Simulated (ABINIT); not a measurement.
# CsH: vibrational entropy S against temperature, fitted and tested on a withheld row

The structure was built from a prototype and need not be the compound's stable phase.

System: CsH, 1 Cs and 1 H in the cell, space group F-43m. Cell as run: a = 4.727, b = 4.727, c = 4.727 Å, angles 60.0, 60.0, 60.0°, 2 atoms. From the study “CsH (F-43m): phonons by linear response”.

Method: DFT LDA, scalar-relativistic, plane waves, PseudoDojo norm-conserving pseudopotentials (ABINIT 10.8.3). Settings shared by all rows: cutoff 31 Ha, 6×6×6 k-mesh, nonlocal form spherical harmonics, fixed occupations, 2×2×2 q-mesh, DOS mesh 12×12×12. These are harmonic frequencies at zero temperature: anharmonic shifts and linewidths and thermal expansion are left out. Spin-orbit coupling is left out, which can matter for the heavy elements here.

Harmonic thermodynamic functions per atom, summed over the density of states scaled to three modes an atom; melting is ignored.

Computed values, one withheld:

| temperature (K) | vibrational entropy S (J/mol-atom/K) |
| --- | --- |
| 0 | 0.00 |
| 50 | 14.20 |
| 100 | 22.41 |
| 200 | 31.97 |
| 300 | ? |
| 400 | 44.94 |
| 500 | 49.81 |
| 600 | 53.96 |
| 700 | 57.56 |
| 800 | 60.72 |
| 900 | 63.54 |
| 1000 | 66.09 |

Choose a law, fit it, and give the withheld vibrational entropy S (temperature = 300 K).

**Law.** At high temperature the harmonic entropy is S = 3R [ln(T/θ₀) + 1] + b/T², with kθ₀ the geometric mean of ħω, so S − 3R ln T is a straight line in 1/T² (3R = 24.943 J/(mol K), T in K). Only rows from 300 K up are used. In symbols, S − 3R ln T = c0 + c1 (10⁴/T²), with vibrational entropy S in J/mol-atom/K.

**Fit.** Least squares on 7 rows: the means are 0.026951 for 10⁴/T² and -105.646 for S − 3R ln T; the sums about the means are Sxx = 0.00210642 and Sxy = 0.0685444. So c1 = Sxy/Sxx = 32.5407 and c0 = -105.646 − c1 × 0.026951 = -106.523.

| temperature (K) | 10⁴/T² | S − 3R ln T | computed | fit | computed − fit |
| --- | --- | --- | --- | --- | --- |
| 400 | 0.0625 | -104.5075 | 44.94 | 44.958 | -0.018 |
| 500 | 0.04 | -105.2035 | 49.81 | 49.792 | 0.018 |
| 600 | 0.027778 | -105.6012 | 53.96 | 53.942 | 0.018 |
| 700 | 0.020408 | -105.8462 | 57.56 | 57.547 | 0.013 |
| 800 | 0.015625 | -106.0169 | 60.72 | 60.722 | -0.002 |
| 900 | 0.012346 | -106.1349 | 63.54 | 63.554 | -0.014 |
| 1000 | 0.01 | -106.2129 | 66.09 | 66.105 | -0.015 |

The intercept is 3R (1 − ln θ₀), so θ₀ = exp(1 − c0/3R) = 195 K, or 135 cm⁻¹.

**Prediction.** At temperature = 300 K, 10⁴/T² = 0.11111, the fit gives S − 3R ln T = -102.9074, so the law predicts 39.364 J/mol-atom/K. The computed value is 39.10 J/mol-atom/K, 0.264 below the prediction (0.7 % of it). The row lies beyond the fitted rows, so this is an extrapolation.

So the prediction fails: the law follows the fitted rows but not this one.

Wall times in the study that this comes from, which may hold more runs than are used here (ABINIT, LDA, CsH, 2 atoms, k-mesh 6×6×6, cutoff 31 Ha), on shared hosts:

| run | q-mesh | hardware | wall time |
| --- | --- | --- | --- |
| single point | – | 4 MPI ranks of Arm Neoverse V2 | 5.4 s |
| phonons by linear response | 2×2×2 | 4 MPI ranks of Arm Neoverse V2 | 3.6 min |
| phonon density of states | 2×2×2 | 1 thread of Arm Neoverse V2 | 1.1 s |

Each time is that of one step. Some steps read the files of earlier runs, which need not all be listed here.

[Hosts, paths, dates, database ids (printed as entryN), source tags and the programs' standing remarks are cut or masked in the printed files.]
